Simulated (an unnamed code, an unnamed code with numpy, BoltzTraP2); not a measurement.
# Band extrema and thermoelectric coefficients of Na3SeBr (invented, antiperovskite type), part 3 of 4

Wanted: the gap, valleys, effective masses and constant-relaxation-time transport of Na3SeBr (invented, antiperovskite type).

unnamed code; DFT LDA, scalar-relativistic, plane waves, PAW.

So far, gap on the ground-state mesh (eV): step 2 (a first look on a coarse mesh) 1.81; step 3 (relaxation) 2.24; step 5 (tighter thresholds) 2.24; step 7 (curvature at the band edges) 2.24.

## Step 8: Boltzmann transport at constant relaxation time

The bands are interpolated by star functions and summed on a fine mesh. With rigid bands and one relaxation time τ, the Seebeck coefficient is free of τ and the conductivities scale with it.

This step: DFT LDA, scalar-relativistic, plane waves, PAW (unnamed code with numpy post-processing).

This step gave:

* hole density-of-states mass at 300 K: 5.6 m_e, all valleys
* electron density-of-states mass at 300 K: 0.272 m_e, all valleys; rough where light
* gap used: 2.236 eV

Rigid bands, constant relaxation time; rows that the mesh does not resolve are left out; x, y and z agree. Transport, by row, the first 40 of 47 rows:

```
T (K)  doping (cm^-3, + holes)  mu - E_VBM (eV)  S x (uV/K)  sigma/tau x (1/(Ω m s))  kappa_e/tau x (W/(m K s))  S² sigma/tau x (W/(m K² s))  R_H, B along z (cm³/C)  Lorenz number (1e-8 V²/K²)  conductivity mass (m_e)  minority/majority carriers  mean S with tau ~ 1/DOS (uV/K)
  300                 -1.00e21            3.183       -10.2                  5.69e19                    4.16e14                       5.88e9                -0.00619                        2.44                    0.495                    1.10e-54                             0.4
  300                 -3.00e20            2.725       -22.9                  2.15e19                    1.56e14                      1.13e10                 -0.0208                        2.42                    0.393                    1.80e-46                              -9
  300                 -1.00e20            2.493       -41.8                  8.22e18                    5.84e13                      1.44e10                 -0.0625                        2.37                    0.343                    4.40e-42                           -23.6
  300                 -3.00e19            2.356       -83.6                  2.75e18                    1.82e13                      1.92e10                  -0.208                         2.2                    0.308                    3.00e-39                           -54.6
  300                 -1.00e19            2.287        -146                  9.60e17                    5.90e12                      2.05e10                  -0.629                        2.05                    0.293                    1.30e-37                          -108.8
  300                 -3.00e18            2.239      -234.2                  2.96e17                    1.71e12                      1.62e10                   -2.09                        1.92                    0.285                    2.70e-36                          -191.5
  300                 -1.00e18            2.206        -324                  9.98e16                    5.61e11                      1.05e10                   -6.26                        1.87                    0.282                    2.90e-35                          -279.1
  300                 -1.00e17            2.144      -520.2                  1.00e16                    5.57e10                       2.72e9                   -62.5                        1.85                    0.281                    3.20e-33                          -474.2
  300                  1.00e17           0.2096         923                  8.86e14                     5.66e9                       7.55e8                     107                        2.13                     3.18                    3.20e-33                             851
  300                  1.00e18           0.1501       724.7                  8.86e15                    5.66e10                       4.65e9                    10.7                        2.13                     3.18                    3.20e-35                           652.7
  300                  3.00e18           0.1216       630.1                  2.66e16                    1.70e11                      1.05e10                    3.56                        2.13                     3.18                    3.50e-36                           558.1
  300                  1.00e19           0.0903       526.6                  8.85e16                    5.66e11                      2.45e10                    1.07                        2.13                     3.18                    3.20e-37                           454.6
  300                  3.00e19           0.0614       432.7                  2.65e17                    1.70e12                      4.96e10                   0.356                        2.14                     3.19                    3.40e-38                           360.7
  300                  1.00e20           0.0286       331.5                  8.78e17                    5.69e12                      9.65e10                   0.106                        2.16                     3.21                    2.90e-39                           259.7
  300                  3.00e20          -0.0044       244.1                  2.59e18                    1.72e13                      1.54e11                  0.0348                        2.21                     3.26                    2.70e-40                           172.2
  300                  1.00e21          -0.0495         163                  8.24e18                    5.78e13                      2.19e11                 0.00979                        2.34                     3.42                    1.40e-41                            88.2
  600                 -1.00e21            3.179       -20.5                  5.65e19                    8.10e14                      2.39e10                 -0.0062                        2.39                    0.499                    2.50e-27                            -0.6
  600                 -3.00e20            2.719         -45                  2.14e19                    3.02e14                      4.33e10                 -0.0208                        2.36                    0.396                    6.00e-23                           -18.6
  600                 -1.00e20            2.483       -81.6                  8.08e18                    1.08e14                      5.39e10                 -0.0627                        2.23                    0.349                    1.70e-20                           -46.2
  600                 -3.00e19            2.335      -147.9                  2.64e18                    3.23e13                      5.79e10                  -0.209                        2.03                     0.32                    1.00e-18                          -104.4
  600                 -1.00e19            2.249      -227.7                  9.13e17                    1.06e13                      4.73e10                  -0.629                        1.93                    0.309                    1.60e-17                          -180.4
  600                 -3.00e18            2.176      -325.4                  2.78e17                    3.13e12                      2.94e10                    -2.1                        1.88                    0.304                    2.20e-16                          -276.1
  600                 -1.00e18            2.116      -418.2                  9.30e16                    1.04e12                      1.63e10                   -6.29                        1.87                    0.303                    2.10e-15                          -368.3
  600                 -1.00e17            1.995      -615.8                  9.32e15                    1.04e11                       3.54e9                   -62.9                        1.86                    0.302                    2.20e-13                          -565.6
  600                  1.00e17            0.488        1041                  7.41e14                     7.59e9                       8.03e8                    80.6                        1.71                      3.8                    2.20e-13                           963.4
  600                  1.00e18           0.3689       842.7                  7.41e15                    7.59e10                       5.26e9                    8.06                        1.71                      3.8                    2.20e-15                             765
  600                  3.00e18           0.3121       748.1                  2.22e16                    2.28e11                      1.24e10                    2.69                        1.71                      3.8                    2.40e-16                           670.4
  600                  1.00e19           0.2498       644.4                  7.41e16                    7.58e11                      3.08e10                   0.805                        1.71                      3.8                    2.20e-17                           566.7
  600                  3.00e19           0.1927         550                  2.22e17                    2.27e12                      6.72e10                   0.268                         1.7                     3.81                    2.40e-18                           472.4
  600                  1.00e20           0.1297         447                  7.38e17                    7.54e12                      1.47e11                  0.0797                         1.7                     3.82                    2.10e-19                           369.9
  600                  3.00e20           0.0708       354.4                  2.20e18                    2.23e13                      2.76e11                   0.026                        1.69                     3.85                    2.30e-20                           278.6
  600                  1.00e21           0.0017         257                  7.14e18                    7.12e13                      4.72e11                 0.00723                        1.66                     3.95                    1.80e-21                           186.5
  900                 -3.00e20             2.71       -66.4                  2.11e19                    4.31e14                      9.32e10                 -0.0209                        2.27                      0.4                    6.00e-15                           -29.9
  900                 -1.00e20            2.465      -116.6                  7.90e18                    1.50e14                      1.07e11                 -0.0629                        2.12                    0.357                    4.20e-13                           -70.2
  900                 -3.00e19            2.301      -195.5                  2.54e18                    4.49e13                      9.70e10                   -0.21                        1.97                    0.333                    1.20e-11                          -144.3
  900                 -1.00e19            2.193      -281.3                  8.68e17                    1.48e13                      6.87e10                  -0.631                         1.9                    0.325                    1.40e-10                            -228
  900                 -3.00e18            2.091      -381.7                  2.63e17                    4.43e12                      3.83e10                    -2.1                        1.87                    0.322                     1.80e-9                          -327.4
  900                 -1.00e18            2.003      -475.3                  8.79e16                    1.48e12                      1.99e10                   -6.31                        1.87                    0.321                     1.60e-8                          -420.8
  900                 -1.00e17            1.823      -673.3                  8.80e15                    1.48e11                       3.99e9                   -63.1                        1.86                     0.32                     1.70e-6                          -618.6
  900                  1.00e17           0.7913        1087                  6.44e14                     7.18e9                       7.60e8                    60.4                        1.24                     4.38                     1.70e-6                            1032
```

Mean of the diagonal. Seebeck coefficient against p-type doping:

```
p-type doping (cm^-3)  300 K (μV/K)  600 K (μV/K)  900 K (μV/K)
               1.0e17           923          1041          1087
               1.0e18           725           843           888
               3.0e18           630           748           794
               1.0e19           527           644           690
               3.0e19           433           550           595
               1.0e20           332           447           492
               3.0e20           244           354           398
               1.0e21           163           257           296
```

The density of states has structure finer than the step of the table below, so its rows give means over 0.2 eV, whole bins alone (the curve runs from -1.5 to 3.72 eV). Peaks (eV: height): -1.12: 11.0, -0.44: 11.2, -0.20: 22.1.

The density of states by energy, zero at the valence-band maximum; means over each step:

```
energy (eV)  density of states (states/eV/cell)
       -1.4                                6.54
       -1.2                                7.47
       -1.0                                5.25
       -0.8                               0.902
       -0.6                                4.97
       -0.4                                9.03
       -0.2                                13.5
        0.0                                1.51
        0.2                                   0
        0.4                                   0
        0.6                                   0
        0.8                                   0
        1.0                                   0
        1.2                                   0
        1.4                                   0
        1.6                                   0
        1.8                                   0
        2.0                                   0
        2.2                             0.00790
        2.4                              0.0686
        2.6                               0.124
        2.8                               0.180
        3.0                               0.234
        3.2                               0.310
        3.4                               0.408
        3.6                               0.538
```

Settings: bands on 10×10×10 points, 416 star functions (5 a point), sums on 70×70×70; no shift of the gap.

The thermal density-of-states mass of electrons, 0.27 mₑ, agrees with 0.28 mₑ from the curvature and the valley count.

Measured cost of this study's runs, whether or not they are used above (Na3SeBr, 5 atoms), all on 4 threads of Arm Neoverse V2, shared host:

| program | run | level | k-mesh | cutoff | dense mesh | runs | wall time |
| --- | --- | --- | --- | --- | --- | --- | --- |
| unnamed code | SCF | LDA | 4×4×4 to 6×6×6 | 420 eV | – | 5 | 0.98 to 1.3 s each |
| unnamed code | cell relaxation | LDA | 6×6×6 | 420 eV | – | 3 | 2.7 to 14 s each |
| unnamed code | SCF, dense-mesh levels and bands, from a saved state | LDA | 6×6×6 | 420 eV | 6×6×6 to 10×10×10 | 2 | 3.4 to 4.7 s each |
| unnamed code | SCF and states at listed k-points, from a saved state | LDA | 6×6×6 | 420 eV | – | 1 | 8.4 s |
| BoltzTraP2 | BoltzTraP2 interpolation and integration | LDA | – | – | 10×10×10 | 1 | 3.6 s |
| unnamed code | SCF and states at listed k-points | LDA | 4×4×4 | 420 eV | – | 6 | 1.1 to 1.8 s each |
| unnamed code | SCF (altered settings) | LDA | 4×4×4 | 420 eV | – | 1 | 1.4 s |
| unnamed code | DFPT phonons | LDA | 6×6×6 | 420 eV | – | 1 | 63 s |
| unnamed code | SCF | r2SCAN | 6×6×6 | 500 eV | – | 1 | 3.8 s |
| unnamed code | SCF, dense-mesh levels and bands, from a saved state | r2SCAN | 6×6×6 | 500 eV | 8×8×8 | 1 | 7.6 s |
| unnamed code | SCF and states at listed k-points, from a saved state | r2SCAN | 6×6×6 | 500 eV | – | 1 | 16 s |
| BoltzTraP2 | BoltzTraP2 interpolation and integration | r2SCAN | – | – | 8×8×8 | 1 | 3.1 s |
| unnamed code | SCF, dense-mesh levels and bands, from a saved state (altered settings) | LDA | 6×6×6 | 420 eV | 4×4×4 | 1 | 3 s |

[end of part 3 of 4]

[Launcher and loader lines and one remark on files are left out of these logs.]

[Logs are printed without paths, hosts, clocks, repeated set-up lines and the standing remarks that a program may print on its own settings, such as how far it seeks lower states.]

[Hosts, paths, dates, database ids (printed as entryN), source tags and the programs' standing remarks are cut or masked in the printed files.]
